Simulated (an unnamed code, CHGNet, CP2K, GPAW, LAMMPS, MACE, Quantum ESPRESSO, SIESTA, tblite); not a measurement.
# GPAW on glassy 85GeO2-15Li2O (mol %) (78 atoms): settings against a plane-wave reference, part 2 of 2

Wanted: GPAW inputs and outputs for glassy 85GeO2-15Li2O (mol %) (78 atoms), checked against a plane-wave reference.

Program: GPAW 26.7.0; the method stands at each step. Banners, paths, timers and routine set-up lines are dropped from the logs unmarked, and long logs keep their key lines alone; longer cuts are marked.

So far. Step 3 (PBE, LCAO sz(dzp), h 0.18 Å): Against the first run (40 %), the force difference from the reference is 49 % (26 SCF steps against 10), with 288 basis functions against 950: the smaller basis costs accuracy. Step 4 (PBE, LCAO dzp, h 0.22 Å): Against the first run (40 %), the force difference from the reference is 41 %: the change moves forces by 105 meV/Å r.m.s., so most of the difference comes from elsewhere.

## Step 5: A run with a doubtful setting

Level of this step: Kohn-Sham DFT, PBE, PAW, atomic orbitals (dzp) (GPAW).

Contents of run.py:

```python
import numpy as np
from ase.io import read
from gpaw import GPAW, FermiDirac

atoms = read("structure.xyz")
atoms.calc = GPAW(
    mode="lcao",
    basis="dzp",
    h=0.45,
    xc="PBE",
    kpts={"size": (1, 1, 1), "gamma": True},
    occupations=FermiDirac(0.05),
    maxiter=60,
    symmetry={"point_group": False},
    txt="gpaw.txt",
)
energy = atoms.get_potential_energy(force_consistent=True)
forces = atoms.get_forces()
print(f"energy {energy:.6f} eV")
print("forces (eV/A)")
for i, (a, f) in enumerate(zip(atoms, forces)):
    print(f"{i:4d} {a.symbol:2s} {f[0]:10.5f} {f[1]:10.5f} {f[2]:10.5f}")
print(f"Fermi level {atoms.calc.get_fermi_level():.4f} eV")
for k in range(len(atoms.calc.get_ibz_k_points())):
    for s in range(atoms.calc.get_number_of_spins()):
        e = atoms.calc.get_eigenvalues(kpt=k, spin=s)
        n = np.searchsorted(e, atoms.calc.get_fermi_level())
        print(f"k {k} spin {s} levels about the Fermi level:", np.round(e[max(n - 6, 0):n], 4).tolist(), "|", np.round(e[n:n + 6], 4).tolist())
```

Contents of structure.xyz:

```xyz
78
Lattice="10.31597 0.00000 0.00000 0.00000 10.31597 0.00000 0.00000 0.00000 10.31597" Properties=species:S:1:pos:R:3 pbc="T T T"
[... 78 atom lines left out: the same atoms as in the first run ...]
```

Run with:

```console
$ OMP_NUM_THREADS=1 python run.py > output.txt
```

The program printed:

```text
energy -220.867692 eV
forces (eV/A)
   0 Ge    0.89385    3.98238    1.32159
   1 Ge    0.88206   -2.51433    3.69159
   2 Ge    3.54261    0.90993   -1.20245
   3 Ge    1.90211   -3.02444   -1.78405
   4 Ge    3.25467    2.37810    0.00823
   5 Ge    3.69141    2.43477   -2.20310
   6 Ge   -0.39576   -0.72760    2.86081
   7 Ge    0.20778   -2.13833    2.90440
   8 Ge   -1.67388   -2.69143    2.50118
   9 Ge    1.31679    0.49934   -3.57706
  10 Ge    0.46754   -0.85843   -3.29490
  11 Ge   -3.46880   -2.47360   -1.36603
[...]
73 O   -12.44523   29.27485  -77.33752
  74 O    38.84361  -71.81414  -21.51575
  75 O   -15.97739  -20.75235  -59.71532
  76 O    27.34313   18.27960   -6.79088
  77 O   -93.77703 -157.11618   77.43796
Fermi level 4.2106 eV
k 0 spin 0 levels about the Fermi level: [3.253, 3.568, 3.7139, 3.8337, 3.9271, 4.0645] | [4.3526, 5.368, 5.9641, 6.4028, 6.5664, 6.7071]
```

gpaw.txt:

```text
Input parameters:
  mode=LCAO(),
  basis={'default': 'dzp'},
  h=0.45,
  kpts=MonkhorstPack(size=(1, 1, 1), gamma=True),
  maxiter=60,
  occupations=Occupations(name='fermi-dirac', width=0.05, fixmagmom=False),
  symmetry=Symmetry(point_group=False),
  xc=XC(name='PBE')
Unit cell  # Å
[... lines left out ...]
  Fermi-Dirac:
[... lines left out ...]
convergence criteria:
- Maximum [total energy] change in last 3 cyles: 0.0005 eV / valence electron
[... lines left out ...]
Converged in 14 steps
[... lines left out ...]
  Free energy:    -220.867692
[... lines left out ...]
Fermi level: 4.211
[... lines left out ...]
|          0 |       -19.754 |     2.000 |
|        ... |               |           |
|        184 |         2.797 |     2.000 |
|        185 |         3.149 |     2.000 |
[...]
|        199 |         6.930 |     0.000 |
|        ... |               |           |
|        234 |        10.570 |     0.000 |
Gap: 0.288 eV
Transition (v -> c):
  (s=0, k=0, n=191, [0.00, 0.00, 0.00]) -> (s=0, k=0, n=192, [0.00, 0.00, 0.00])
No difference between direct/indirect transitions
```

The run converged, but to an unphysical state with enormous forces. The fault in the input: a grid far too coarse (grid spacing 0.45 Å).

Against the reference:

- r.m.s. difference of force components: 49280 meV/Å
- longest difference of force vectors: 196000 meV/Å
- force difference over r.m.s. force: 4204 %
- slope of forces against the reference's: 3.375
- correlation of force components: 0.08046
- energy less the same-level run's: 2678 meV/atom
- r.m.s. force difference from the same-level run: 49240 meV/Å

## Step 6: Side by side

Differences are against the plane-wave reference, forces as r.m.s. over components; share is that over the reference's r.m.s. force, slope the least-squares factor from reference forces to these. Total energies of different programs have different zeros and aren't compared.

| run | Δ force, r.m.s. (meV/Å) | share (%) | slope | Δ gap (eV) |
| --- | --- | --- | --- | --- |
| reference | - | - | - | - |
| GPAW PBE, LCAO dzp, h 0.18 Å | 471 | 40.2 | 1.322 | -0.210 |
| GPAW PBE, LCAO sz(dzp), h 0.18 Å (coarse) | 572 | 48.8 | 1.295 | -0.778 |
| GPAW PBE, LCAO dzp, h 0.22 Å (coarse) | 485 | 41.4 | 1.325 | -0.212 |

Rows marked coarse were listed beforehand as settings not expected to be converged; some can still land near the reference.

Within one program, basis, potentials and functional, energies share a zero. Each run against its twin at the usual cutoff or grid and solver:

| run | twin | Δ energy (meV/atom) | Δ force, r.m.s. (meV/Å) |
| --- | --- | --- | --- |
| GPAW PBE, LCAO dzp, h 0.22 Å | LCAO dzp, h 0.18 Å | 114 | 105 |

## Step 7: What came out

- nearest in forces: GPAW PBE, LCAO dzp, h 0.18 Å, 40 %

What this shows: The PBE run in local orbitals, coarse settings apart, differs by 40 % (GPAW PBE, LCAO dzp, h 0.18 Å); basis, grid and potentials can all enter, and differences of this size make the forces unusable. Runs with settings chosen to be coarse differ by 41 % (GPAW PBE, LCAO dzp, h 0.22 Å) to 49 % (GPAW PBE, LCAO sz(dzp), h 0.18 Å), their programs' other errors included. Of the electronic-structure runs, GPAW PBE, LCAO dzp, h 0.18 Å comes nearest, at 40 %. GPAW PBE, LCAO dzp, h 0.22 Å stiffens the forces by a factor of 1.32 while following their directions (correlation 0.982); the slopes of the 3 GPAW runs lie between 1.30 and 1.32. At the same functional, gaps differ from the reference's 1.03 eV by between -0.78 and -0.21 eV. The potentials hold different valence shells: 620 electrons in the reference, 384 in GPAW; this bears on differences. GPAW's setups keep the filled d shell of Ge in the core. The quench rate of 10 K/ps is many orders above laboratory rates, so the cell is likely richer in defects and strain than a real sample. The network of bonds at the start is that of the classical potential that made the cell, and needn't be the one that DFT or experiment would give. The electronic-structure runs sample only Γ, in a cell whose shortest periodic width is 10 Å.

[Also dropped from logs without a mark: logging warnings of Python, and SIESTA's first energy breakdown and zero terms.]

[Logs are printed without paths, hosts, clocks, repeated set-up lines and the standing remarks that a program may print on its own settings, such as how far it seeks lower states.]

[Hosts, paths, dates, database ids (printed as entryN), source tags and the programs' standing remarks are cut or masked in the printed files.]

[This study's Quantum ESPRESSO runs used version 7.5.]
